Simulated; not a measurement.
# From PBEsol to G0W0: MoS2/WS2 (heterobilayer)

Aim: the quasiparticle gap of MoS2/WS2 (heterobilayer), starting from PBEsol.

Calculated with an electronic-structure code; PBEsol, then G0W0 on it, plane waves, PAW.

Most raw output is cut from this account.

## Step 1: Set-up

The cell holds 6 atoms: 1 Mo, 4 S and 1 W. Its edges and angles: a = 3.119 Å, b = 3.119 Å, c = 41.100 Å, α = 90.0°, β = 90.0°, γ = 120.0°. Regions: layer 1 (MoS2), 3 atoms (1 Mo and 2 S); layer 2 (WS2), 3 atoms (1 W and 2 S). Vacuum lies along c.

The structure was relaxed with PBEsol-D3(BJ). The runs that relaxed it are not among those shown. Spin-orbit coupling is left out unless a step names it. The default PAW set here is soft_2. Its files were made with PBE. The Coulomb interaction is cut off across the vacuum.

## Step 2: Bands along the symmetry lines

The cheap functional maps the bands first; the places of the edges decide which points the dearer methods must see.

This step: DFT, PBEsol, plane waves, PAW.

Input file input.yaml:

```yaml
crystal:
  lattice:
    - [3.1189453554, 0.0, 0.0]
    - [-1.5594726777, 2.7010859108, 0.0]
    - [0.0, 0.0, 41.1]
  atoms:
    - { symbol: Mo, position: [0.3333333333, 0.6666666667, 0.4289280435] }
    - { symbol: S, position: [0.6666666667, 0.3333333333, 0.4668420277] }
    - { symbol: S, position: [0.6666666667, 0.3333333333, 0.3908931614] }
    - { symbol: W, position: [0.6666666667, 0.3333333333, 0.5708338838] }
    - { symbol: S, position: [0.0, 0.0, 0.6091068386] }
    - { symbol: S, position: [0.0, 0.0, 0.5325908099] }
  periodic: [true, true, false]
kpoints:
  mp_grid: { grid: [9, 9, 1] }
  band_path:
    path:
      - [0, 0, 0]
      - [0.5, 0, 0]
      - [0.3333333333333, 0.3333333333333, 0]
      - [0, 0, 0]
    npoints: 10
hamiltonian:
  xc: pbesol
scf:
  occupations: { method: fermi_dirac, width: 0.02 }
  n_extra_bands: 6
output:
  eigenvalues: true
  write_density: true
  write_potential: true
  elf: true
  volumetric_format: npy
```

Launch:

```console
> dft run input.yaml --threads 3 --pin off --max-ram 92160MiB --backend cuda --events-out ev --progress --plain --runs-dir out --devices 1 --max-vram 13GiB  # rebuilt from the run's record
```

Wall time 6.6 s (1 × NVIDIA H100 80GB HBM3 (shared by 6 runs) with 3 threads of AMD EPYC 7R13 (Zen 3), shared host); peak memory 1 GiB; 5.3 s of CPU time.

This step gave:

| Property | Result |
| --- | --- |
| filled bands | 26 |
| gap | 1.106 eV |
| valence top at | Γ |
| conduction bottom at | k = (0.167, 0.167, 0.000) |
| least direct gap | 1.815 eV |
| cell height | 41.10 Å |
| thickness between outer atoms | 8.969 Å |
| ionisation potential (top face) | 5.090 eV |
| electron affinity (top face) | 3.985 eV |

The gap is indirect, with the least direct gap 0.71 eV higher.

Electronic bands along the path, in eV, zero at the top of the highest nominally filled band:

```
  point  band 23  band 24  band 25  band 26  band 27  band 28  band 29  band 30
      Γ    -2.13    -2.05    -1.06     0.00     2.19     2.19     2.42     2.42
halfway    -2.40    -1.90    -1.62    -1.45     1.39     1.75     1.90     2.07
      M    -1.81    -1.63    -1.52    -1.38     1.78     2.29     2.50     2.74
halfway    -2.87    -2.59    -1.09    -0.97     1.64     2.13     2.56     2.76
      K    -3.14    -2.86    -0.68    -0.63     1.18     1.43     2.27     2.53
halfway    -2.04    -1.69    -1.55    -1.51     1.11     1.51     1.94     2.12
      Γ    -2.13    -2.05    -1.06     0.00     2.19     2.19     2.42     2.42
```

Valence density in the ca plane at fractional y = 0.333, with atoms of S and W within 0.2 Å of it. It is the smooth field of the valence electrons, not physical close to the nuclei.

Values in e/Å³, 5 rows by 16 columns, each cell a mean:
```
0.0 0.0 0.0 0.0 0.0 0.0 0.4 0.9 0.5 0.5 0.9 0.4 0.1 0.4 2.4 1.4
0.0 0.0 0.0 0.0 0.0 0.0 0.7 0.7 0.6 0.6 0.7 0.6 0.1 0.4 4.2 2.8
0.0 0.0 0.0 0.0 0.0 0.0 0.4 0.9 0.5 0.5 0.9 0.4 0.1 0.4 2.5 1.4
0.0 0.0 0.0 0.0 0.0 0.0 0.1 0.3 0.6 0.5 0.3 0.1 0.2 0.5 0.4 0.4
0.0 0.0 0.0 0.0 0.0 0.0 0.1 0.3 0.5 0.5 0.3 0.1 0.2 0.5 0.4 0.4
```
Columns run along c (16.0 Å, from fractional 0.22 to 0.60 of the cell), rows up along a (3.1 Å). Atoms in or near the plane, at fractional coordinates: S at (0.47, 0.67), S at (0.39, 0.67), W at (0.57, 0.67).

Electrostatic potential energy in the ca plane at fractional y = 0.333, with atoms of S and W within 0.2 Å of it. With pseudopotentials it is smooth inside the atoms' cores, unlike the true potential.

Values in eV, 5 rows by 16 columns, each cell a mean:
```
 -5 -31 -13  -9 -30 -14  -2  -6 -32 -33  -6  -2   0   0   0   0
-10 -39 -21  -9 -39 -24  -1  -6 -43 -44  -6  -1   0   0   0   0
 -5 -31 -14  -9 -30 -14  -2  -6 -32 -34  -6  -2   0   0   0   0
 -1  -5 -12 -18  -7  -3  -3 -11 -10 -10 -11  -3   0   0   0   0
 -1  -5 -12 -17  -6  -2  -3 -11  -9  -9 -11  -4   0   0   0   0
```
Columns run along c (16.0 Å, from fractional 0.36 to 0.75 of the cell; values clipped at the 3rd and 97th percentile), rows up along a (3.1 Å). Atoms in or near the plane, at fractional coordinates: S at (0.47, 0.67), S at (0.39, 0.67), W at (0.57, 0.67).

## Step 3: The quasiparticle correction

Now the one-shot GW correction: screening in the RPA, then the self-energy of the levels asked for.

This step: G0W0 on PBEsol, plane waves, PAW.

input.yaml, the sections that differ from step 2:

```yaml
kpoints:
  mp_grid: { grid: [9, 9, 1] }
scf:
  occupations: { method: fixed }
  convergence: { dr2_threshold: 1.0e-10 }
gw:
  n_empty_bands: 671
  ecut_chi: 90.0
  qp_bands: [v2, c2]
  qp_kpoints: band_edges
  screening: { model: contour_deformation }
# crystal, hamiltonian: as in step 2
# output: removed
```

Wall time 80 s (1 × NVIDIA H100 80GB HBM3 (shared by 6 runs) with 3 threads); peak memory 3.2 GiB; 2.2 min of CPU time.

Numbers from this step:

```
bands summed                                 : 697
plane waves in the screening matrix          : 717
q-points in the mesh                         : 81
G0W0 gap on the mesh                         : 1.803 eV
k of the valence top                         : 0, 0, 0
k of the conduction bottom                   : 0.1111, 0.2222, 0
starting gap on the mesh                     : 1.182 eV
Z at the valence top                         : 0.7454
Z at the conduction bottom                   : 0.7471
least direct G0W0 gap on the computed points : 2.485 eV
```

The gap on the mesh goes from 1.18 eV to 1.80 eV, a correction of +0.62 eV. Between the two edge states, bare exchange in place of the xc potential would open the gap by 4.93 eV, and correlation takes back 4.32 eV. The start differs from the 1.11 eV found before because this mesh misses an edge.

Limits: finite bands, cutoff and mesh; coarse mesh for a sheet; no spin-orbit coupling. v1 is the top filled band, c1 the lowest empty one. Levels before and after the correction, in eV, zero at the valence-band top of each column:

```
           conduction bottom  valence top
Kohn-Sham               1.18         0.00
     G0W0               1.80         0.00
```

```
                        level  occupation  energy (eV)
Kohn-Sham                Γ v2           2       -1.061
Kohn-Sham                Γ v1           2        0.000
Kohn-Sham             Γ c1-c2           0        2.191
Kohn-Sham  (0.111 0.222 0) v2           2       -1.593
Kohn-Sham  (0.111 0.222 0) v1           2       -1.544
Kohn-Sham  (0.111 0.222 0) c1           0        1.185
Kohn-Sham  (0.111 0.222 0) c2           0        1.565
     G0W0                Γ v2           2       -1.109
     G0W0                Γ v1           2        0.000
     G0W0             Γ c1-c2           0        2.882
     G0W0  (0.111 0.222 0) v2           2       -1.664
     G0W0  (0.111 0.222 0) v1           2       -1.493
     G0W0  (0.111 0.222 0) c1           0        1.803
     G0W0  (0.111 0.222 0) c2           0        2.242
```

The parts of the quasiparticle energy at the two band edges (eV; QP = start + Σx + Σc − Vxc):

```
 run               edge  start      Σx     Σc     Vxc     Z     QP
G0W0        valence top  -5.17  -19.30   0.61  -18.62  0.75  -5.24
G0W0  conduction bottom  -3.99  -13.56  -3.71  -17.81  0.75  -3.44
```

The mesh misses an edge: the PBEsol gap is 1.18 eV on it and 1.11 eV over path and its own mesh together. Taking the shift of +0.62 eV as rigid gives 1.73 eV for the zone.

## Step 4: What spin-orbit coupling does to the gap

Spin-orbit coupling can split or shift the edges; a non-collinear run measures by how much.

This step: DFT, PBEsol with spin-orbit coupling, plane waves, PAW.

input.yaml, the sections that differ from step 3:

```yaml
kpoints:
  mp_grid: { grid: [9, 9, 1] }
  band_path:
    path:
      - [0.0, 0.0, 0.0]
      - [0.5, 0.0, 0.0]
      - [0.3333333333, 0.3333333333, 0.0]
      - [0.1666666667, 0.1666666667, 0.0]
    npoints: 1
scf:
  occupations: { method: fermi_dirac, width: 0.02 }
  n_extra_bands: 12
magnetization:
  noncollinear: true
  spin_orbit: true
output:
  eigenvalues: true
# crystal, hamiltonian: as in step 3
# gw: removed
```

It took 4.7 s on 1 × NVIDIA H100 80GB HBM3 (shared by 6 runs) with 3 threads; peak memory 1.1 GiB; 8.5 s of CPU time.

Numbers from this step:

- gap: 1.029 eV
- valence top at: Γ
- conduction bottom at: k = (0.167, 0.167, 0.000)
- least direct gap: 1.601 eV
- cell height: 41.10 Å
- thickness between outer atoms: 8.969 Å
- ionisation potential (top face): 5.080 eV
- electron affinity (top face): 4.050 eV

The gap stands −0.08 eV against PBEsol.

With spin-orbit coupling the PBEsol gap goes from 1.106 eV to 1.029 eV, a change of −0.076 eV, read at the same corners and edge points and on the mesh. Added to the G0W0 gap, 1.727 eV (1.803 eV on the mesh, less 0.076 eV for edges off it), it gives 1.651 eV.

## Step 5: Summary of results

* PBEsol gap: 1.11 eV, indirect
* G0W0 gap on the mesh: 1.80 eV, from k = Γ to k = (0.111, 0.222, 0.000)
* G0W0 gap over the zone (rigid shift): 1.73 eV
* with the spin-orbit change: 1.65 eV
* GW settings: 9×9×1 mesh, 671 empty bands, screening to 90 eV
* known limits: not at the basis limit; coarse mesh for a sheet

What this shows: G0W0 changes the gap by +0.62 eV, from 1.18 eV to 1.80 eV on the mesh: the valence edge shifts by −0.07 eV and the conduction edge by +0.55 eV on the run's own scale; in a sheet such absolute shifts are far from their band limit. Z is 0.75 and 0.75 at the edges, as usual for well-defined quasiparticles. The GW step took 80 s, about 12 times the 6.6 s of the PBEsol step. The run is at finite bands, cutoff and mesh; with a second rung (303 bands and 50 eV gave 1.74 eV, 697 bands and 90 eV 1.80 eV), a line in one over the bands estimates the limit at 1.85 eV on this mesh. The mesh in the plane is coarse for a sheet; gap and any exciton binding can still move on denser ones.

[Paths, hosts, dates, memory and timing lines, banners, echoed tables and standing remarks are left out of the program output.]

[Logs are printed without paths, hosts, clocks, repeated set-up lines and the standing remarks that a program may print on its own settings, such as how far it seeks lower states.]

[Runs of the session that timed out or met a known fault of the program may be left out.]

[Cells called generated may have been cut or substituted from an entry of the Crystallography Open Database or the Materials Project.]

[Hosts, paths, dates, database ids (printed as entryN), source tags and the programs' standing remarks are cut or masked in the printed files.]
